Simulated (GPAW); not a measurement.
# Does CoPd7 (fcc Pd14Co2) carry moments in GPAW?

Aim: find out whether CoPd7 (fcc Pd14Co2) carries moments when they start parallel, and what they gain.

Program: GPAW 26.7.0. Level of theory: PBE; plane waves with GPAW's PAW setups, scalar-relativistic. Results are calculated unless marked as measured.

## Step 1: Set-up

It takes space group P4/mmm (No. 123, tetragonal). The conventional cell has a = 5.440 Å, b = 5.440 Å, c = 3.847 Å, α = 90.00°, β = 90.00°, γ = 90.00°. Nearest to Co lie 12 Pd at 2.72 Å. Nearest to Pd lie 10 Pd at 2.72 Å and 2 Co at 2.72 Å. Nearest to Pd lie 2 Co at 2.72 Å and 10 Pd at 2.72 Å. Pd has 12 Pd at 2.72 Å nearest. ordered model alloy on an ideal lattice, lattice constant by linear interpolation, atoms not relaxed. Farther neighbours are not listed.

The cell is a made-up one and need not be a known phase.

## Step 2: Order 1, typed as ferro ++++++++++++++++

The parallel start comes first: it fits the smallest cell, keeps the most symmetry and shows whether parallel moments form.

order1.py

```python
import json
import numpy as np
from ase import Atoms
from ase.parallel import paropen, parprint
from gpaw import GPAW

atoms = Atoms(['Co', 'Pd', 'Pd', 'Pd', 'Pd', 'Pd', 'Pd', 'Pd', 'Pd', 'Pd', 'Pd', 'Pd', 'Co', 'Pd', 'Pd', 'Pd'],
    cell=[[7.6935, 0.0, 0.0],
         [0.0, 7.6935, 0.0],
         [0.0, 0.0, 3.84675]],
    scaled_positions=[[0.0, 0.0, 0.0],
         [0.0, 0.25, 0.5],
         [0.25, 0.0, 0.5],
         [0.25, 0.25, 0.0],
         [0.0, 0.5, 0.0],
         [0.0, 0.75, 0.5],
         [0.25, 0.5, 0.5],
         [0.25, 0.75, 0.0],
         [0.5, 0.0, 0.0],
         [0.5, 0.25, 0.5],
         [0.75, 0.0, 0.5],
         [0.75, 0.25, 0.0],
         [0.5, 0.5, 0.0],
         [0.5, 0.75, 0.5],
         [0.75, 0.5, 0.5],
         [0.75, 0.75, 0.0]],
    pbc=True,
    magmoms=[1.8, 0.3, 0.3, 0.3, 0.3, 0.3, 0.3, 0.3, 0.3, 0.3, 0.3, 0.3, 1.8, 0.3, 0.3, 0.3])
atoms.calc = GPAW(mode={'name': 'pw', 'ecut': 450},
    xc='PBE',
    kpts={'size': (5, 5, 10), 'gamma': True},
    occupations={'name': 'fermi-dirac', 'width': 0.05},
    convergence={'density': 1e-05, 'energy': 1e-05},
    maxiter=200,
    mixer={'name': 'pulay', 'beta': 0.04, 'nmaxold': 8, 'weight': 100},
    symmetry={'tolerance': 1e-4},
    txt='order1.txt')
e = atoms.get_potential_energy(force_consistent=True)
res = {'free_energy': e, 'energy_sigma0': atoms.get_potential_energy(), 'fermi_energy': atoms.calc.get_fermi_level()}
res['moments'] = atoms.get_magnetic_moments().tolist()
res['total'] = atoms.get_magnetic_moment()
parprint('site moments (muB):', np.round(res['moments'], 3))
parprint(f"total moment: {res['total']:.3f} muB")
parprint(f'free energy: {e:.6f} eV')
atoms.calc.write('order1.gpw')
with paropen('results.json', 'w') as f:
    json.dump(res, f)
```

Started as:

```console
OMP_NUM_THREADS=1 mpirun -n 4 gpaw python order1.py > order1.log
```

Numbers of over 12 decimals in the logs are rounded to 6 here.

The program printed:

```text
site moments (muB): [2.144 0.306 0.306 0.312 0.219 0.306 0.306 0.312 0.219 0.306 0.306 0.312
 2.144 0.306 0.306 0.312]
total moment: 8.250 muB
free energy: -69.945076 eV

--- order1.txt ---
Input parameters:
  mode=PW(ecut=450),
  convergence={'density': 1e-05, 'energy': 1e-05},
  kpts=MonkhorstPack(size=(5, 5, 10), gamma=True),
  maxiter=200,
  mixer=Pulay(name='pulay', nmaxold=8, beta=0.04, weight=100, sigma=0.015, g_ss=None),
  occupations=Occupations(name='fermi-dirac', width=0.05),
  symmetry=Symmetry(tolerance=0.0001),
  xc=XC(name='PBE')

Diagonalizing LCAO Hamiltonian
Converting LCAO to pw mode
      .------------------.
     /|                  |
    / |                  |
   /  |                  |
  /  Pd       Pd         |
 *    .-Pd--------Pd-----.
 |Pd /   Pd Pd     Pd   /
 |  /                  /
 | /d Pd     CoPd     /
 |/    Pd        Pd  /
 Co--------Pd-------*

Atoms  # Å, Bohr magnetons
|    | symbol |        x |        y |        z |    initial magnetic moments |
|----|--------|----------|----------|----------|-----------------------------|
|  0 |     Co | 0.000000 | 0.000000 | 0.000000 | ( 0.0000,  0.0000,  1.8000) |
|  1 |     Pd | 0.000000 | 1.923375 | 1.923375 | ( 0.0000,  0.0000,  0.3000) |
|  2 |     Pd | 1.923375 | 0.000000 | 1.923375 | ( 0.0000,  0.0000,  0.3000) |
|  3 |     Pd | 1.923375 | 1.923375 | 0.000000 | ( 0.0000,  0.0000,  0.3000) |
|  4 |     Pd | 0.000000 | 3.846750 | 0.000000 | ( 0.0000,  0.0000,  0.3000) |
|  5 |     Pd | 0.000000 | 5.770125 | 1.923375 | ( 0.0000,  0.0000,  0.3000) |
|  6 |     Pd | 1.923375 | 3.846750 | 1.923375 | ( 0.0000,  0.0000,  0.3000) |
|  7 |     Pd | 1.923375 | 5.770125 | 0.000000 | ( 0.0000,  0.0000,  0.3000) |
|  8 |     Pd | 3.846750 | 0.000000 | 0.000000 | ( 0.0000,  0.0000,  0.3000) |
|  9 |     Pd | 3.846750 | 1.923375 | 1.923375 | ( 0.0000,  0.0000,  0.3000) |
| 10 |     Pd | 5.770125 | 0.000000 | 1.923375 | ( 0.0000,  0.0000,  0.3000) |
| 11 |     Pd | 5.770125 | 1.923375 | 0.000000 | ( 0.0000,  0.0000,  0.3000) |
| 12 |     Co | 3.846750 | 3.846750 | 0.000000 | ( 0.0000,  0.0000,  1.8000) |
| 13 |     Pd | 3.846750 | 5.770125 | 1.923375 | ( 0.0000,  0.0000,  0.3000) |
| 14 |     Pd | 5.770125 | 3.846750 | 1.923375 | ( 0.0000,  0.0000,  0.3000) |
| 15 |     Pd | 5.770125 | 5.770125 | 0.000000 | ( 0.0000,  0.0000,  0.3000) |

Unit cell  # Å
| periodic |        x |        y |        z |  lengths |    angles |
|----------|----------|----------|----------|----------|-----------|
|      yes | 7.693500 | 0.000000 | 0.000000 | 7.693500 | 90.000000 |
|      yes | 0.000000 | 7.693500 | 0.000000 | 7.693500 | 90.000000 |
|      yes | 0.000000 | 0.000000 | 3.846750 | 3.846750 | 90.000000 |

Number of symmetries: 16

BZ-sampling:
  Number of BZ points: 250
  Number of IBZ points: 36

  Monkhorst-Pack size: [5, 5, 10]
  Monkhorst-Pack shift: [0.0, 0.0, 0.05]

K-points  # in reciprocal-cell coordinates
|     |                                coordinates |     weight |
|-----|--------------------------------------------|------------|
|   0 | (  0.00000000,   0.00000000,   0.00000000) | 0.00400000 |
|   1 | (  0.00000000,   0.00000000,   0.10000000) | 0.00800000 |
|   2 | (  0.00000000,   0.00000000,   0.20000000) | 0.00800000 |
|   3 | (  0.00000000,   0.00000000,   0.30000000) | 0.00800000 |
|   4 | (  0.00000000,   0.00000000,   0.40000000) | 0.00800000 |
|   5 | (  0.00000000,   0.00000000,   0.50000000) | 0.00400000 |
|   6 | (  0.20000000,   0.00000000,   0.00000000) | 0.01600000 |
|   7 | (  0.20000000,   0.00000000,   0.10000000) | 0.03200000 |
|   8 | (  0.20000000,   0.00000000,   0.20000000) | 0.03200000 |
|   9 | (  0.20000000,   0.00000000,   0.30000000) | 0.03200000 |
| ... |                                            |            |
|  35 | (  0.40000000,   0.40000000,   0.50000000) | 0.01600000 |

Plane wave coefficients: 4954
Cutoff: 450.000000 eV

Spin-components: 2 (collinear spins)
Bands:           154
Projectors:      96
Spin-degeneracy: 1
Datatype:        complex128

Parallelization:
  kpt:    4
  domain: 1
  band:   1

Density:
  Valence electrons: 242.0
  Components: 2
  Grid points: [40 40 20]
  Charge: 0.0  # |e|

Potential:
  Grid points: [40 40 20]

species:
  Co:
    name:    Cobalt
    Z:       27.0
    valence: 9
    core:    18
    charge:  0.0  # [|e|]
    compensation charges:
      type: gauss
      rc: 0.32  # [Å]
      lmax: 2
    cutoffs:
      filter: 1.87  # [Å]
      core: 2.55  # [Å]
    projectors
    | kind |    occ | energy [eV] | rcut [Å] |
    |------|--------|-------------|----------|
    |   4s |  2.000 |      -5.469 |    1.005 |
    |   4p |  0.000 |      -1.277 |    1.058 |
    |   3d |  7.000 |      -8.205 |    1.005 |
    |    s |        |      21.742 |    1.005 |
    |    p |        |      25.934 |    1.058 |
    |    d |        |      19.007 |    1.005 |

    Using partial waves for Co as LCAO basis

  Pd:
    name:    Palladium
    Z:       46.0
    valence: 16
    core:    30
    charge:  0.0  # [|e|]
    compensation charges:
      type: gauss
      rc: 0.38  # [Å]
      lmax: 2
    cutoffs:
      filter: 2.38  # [Å]
      core: 2.28  # [Å]
    projectors
    | kind |    occ | energy [eV] | rcut [Å] |
    |------|--------|-------------|----------|
    |   5s |  0.000 |      -3.315 |    1.228 |
    |   4p |  6.000 |     -51.209 |    1.360 |
    |   5p |  0.000 |      -0.314 |    1.360 |
    |   4d | 10.000 |      -4.047 |    1.228 |
    |    s |        |      23.896 |    1.228 |
    |    d |        |      23.165 |    1.228 |

    Using partial waves for Pd as LCAO basis

Reference energy: -1996990.289865  # eV

eigensolver:
  PPCG
  Converge bands: occupied
  niter=2

density mixing:
  Pulay-Mixer
  Linear mixing parameters: 0.04
  Old densities: 8
  Fourier metric: weight=100, sigma=0.015

occupation numbers:
  Fermi-Dirac:
    width: 0.0500  # eV

poisson solver:
  ecut: 3600.000000  # eV

xc functional:
  name: PBE with 2 nearest neighbor stencil

convergence criteria:
- Maximum integral of absolute [dens]ity change: 1e-05 electrons / valence electron
- Maximum [total energy] change in last 3 cyles: 1e-05 eV / valence electron
- Maximum integral of absolute [eigenst]ate change: 4e-08 eV^2 / valence electron
maximum number of iterations: 200

SCF iterations
|iter     |      energy | eigst |  dens |  magmom |
|---------|-------------|-------|-------|---------|
|iter:   1|       0s |  -94.331957 | +0.28 |       |  +7.7439|
|iter:   2|      19s |  -80.402607 | -0.97 | -0.86 |  +7.5140|
|iter:   3|      38s |  -99.615260 | -0.80 | -0.93 |  +6.8826|
|iter:   4|      57s |  -73.875992 | -1.00 | -0.94 |  +7.1126|
|iter:   5|      75s |  -75.395724 | -1.29 | -1.13 |  +7.3347|
|iter:   6|      94s |  -98.137332 | -0.64 | -1.03 |  +6.5925|
|iter:   7|     113s |  -70.510969 | -0.75 | -0.95 |  +6.8910|
|iter:   8|     132s |  -70.211596 | -2.24 | -1.46 |  +6.8404|
|iter:   9|     151s |  -69.871614 | -3.18 | -1.48 |  +6.7795|
|iter:  10|     171s |  -70.121830 | -2.61 | -1.69 |  +6.6773|
[... 25 iterations left out ...]
|iter:  36|     661s |  -69.857132c| -6.95 | -3.87 |  +8.2427|
|iter:  37|     679s |  -69.857119c| -7.54c| -4.08 |  +8.2402|
|iter:  38|     688s |  -69.857111c| -8.01c| -4.21 |  +8.2394|
|iter:  39|     707s |  -69.857150c| -7.32 | -4.25 |  +8.2474|
|iter:  40|     721s |  -69.857168c| -7.78c| -4.66 |  +8.2514|
|iter:  41|     730s |  -69.857167c| -8.17c| -4.71 |  +8.2512|
|iter:  42|     739s |  -69.857168c| -8.49c| -4.76 |  +8.2513|
|iter:  43|     748s |  -69.857162c| -8.30c| -4.76 |  +8.2501|
|iter:  44|     757s |  -69.857160c| -8.49c| -4.90 |  +8.2495|
|iter:  45|     766s |  -69.857161c| -8.72c| -5.02c|  +8.2496|

Converged in 45 steps
Energy contributions relative to reference atoms: (reference = -1996990.289865)

Energy contributions:
  Kinetic:          12.892314
  Coulomb:         -69.250948
  Zero:             -1.433308
  External:          0.000000
  Xc:              -11.977304
  Entropy:          -0.175831
  Spinorbit:         0.000000
  ----------------------------
  Free energy:     -69.945076
  Extrapolated:    -69.857161

dipole moment: (-89.249004, -89.249004, -89.256292)  # |e|*Ang

Total magnetic moment: (0.000000, 0.000000, 8.249615)

Local magnetic moments
|        x |        y |        z |
|----------|----------|----------|
| 0.000000 | 0.000000 | 2.144310 |  # Co   0
| 0.000000 | 0.000000 | 0.305878 |  # Pd   1
| 0.000000 | 0.000000 | 0.305878 |  # Pd   2
| 0.000000 | 0.000000 | 0.311956 |  # Pd   3
| 0.000000 | 0.000000 | 0.218742 |  # Pd   4
| 0.000000 | 0.000000 | 0.305878 |  # Pd   5
| 0.000000 | 0.000000 | 0.305878 |  # Pd   6
| 0.000000 | 0.000000 | 0.311956 |  # Pd   7
| 0.000000 | 0.000000 | 0.218742 |  # Pd   8
| 0.000000 | 0.000000 | 0.305878 |  # Pd   9
| 0.000000 | 0.000000 | 0.305878 |  # Pd  10
| 0.000000 | 0.000000 | 0.311956 |  # Pd  11
| 0.000000 | 0.000000 | 2.144309 |  # Co  12
| 0.000000 | 0.000000 | 0.305878 |  # Pd  13
| 0.000000 | 0.000000 | 0.305878 |  # Pd  14
| 0.000000 | 0.000000 | 0.311956 |  # Pd  15

Fermi level: 9.828
Eigenvalues  # (at kpt = [0.000, 0.000, 0.000])
| band index |      eig [eV] | occ [0-1] |      eig [eV] | occ [0-1] |
|------------|---------------|-----------|---------------|-----------|
|          0 |       -40.520 |     1.000 |       -40.262 |     1.000 |
|        ... |               |           |               |           |
|        111 |         8.943 |     1.000 |         9.331 |     1.000 |
|        112 |         8.954 |     1.000 |         9.716 |     0.904 |
|        113 |         8.954 |     1.000 |         9.767 |     0.774 |
|        114 |         9.313 |     1.000 |         9.821 |     0.535 |
|        115 |         9.338 |     1.000 |        10.046 |     0.013 |
|        116 |         9.389 |     1.000 |        10.128 |     0.003 |
|        117 |         9.561 |     0.995 |        10.229 |     0.000 |
|        118 |         9.561 |     0.995 |        10.229 |     0.000 |
|        119 |         9.596 |     0.990 |        10.229 |     0.000 |
|        120 |         9.596 |     0.990 |        10.231 |     0.000 |
|        121 |         9.609 |     0.988 |        10.235 |     0.000 |
|        122 |         9.943 |     0.092 |        10.431 |     0.000 |
|        123 |         9.946 |     0.086 |        10.529 |     0.000 |
|        124 |         9.946 |     0.086 |        10.529 |     0.000 |
|        125 |         9.953 |     0.076 |        10.534 |     0.000 |
|        ... |               |           |               |           |
|        153 |        22.334 |     0.000 |        22.474 |     0.000 |

No gap
No difference between direct/indirect transitions
```

Run time: 14 min. Hardware: 4 MPI ranks of AMD EPYC 7B13 (Zen 3), shared host; peak memory 2.1 GiB; 55 min of CPU time.

Spin moment in the augmentation sphere by atom:

```
atom  spin moment in the augmentation sphere (μB)
 Co1                                         2.14
 Pd2                                         0.31
 Pd3                                         0.31
 Pd4                                         0.31
 Pd5                                         0.22
 Pd6                                         0.31
 Pd7                                         0.31
 Pd8                                         0.31
 Pd9                                         0.22
Pd10                                         0.31
Pd11                                         0.31
Pd12                                         0.31
Co13                                         2.14
Pd14                                         0.31
Pd15                                         0.31
Pd16                                         0.31
```

This step gave:

| Item | Value |
| --- | --- |
| magnetization | 8.250 μB |
| final state | ferromagnetic |

After 45 cycles the largest moment stands at 2.14 μB.

[end of part 1 of 2]

[Logs and program files are shortened in this print: banners, set-up blocks, solver, clock and traceback lines can be left out without a mark of their own.]

[Logs are printed without paths, hosts, clocks, repeated set-up lines and the standing remarks that a program may print on its own settings, such as how far it seeks lower states.]

[Hosts, paths, dates, database ids (printed as entryN), source tags and the programs' standing remarks are cut or masked in the printed files.]

[Where a cell is said to come from a database of computed structures, the database is the Materials Project.]
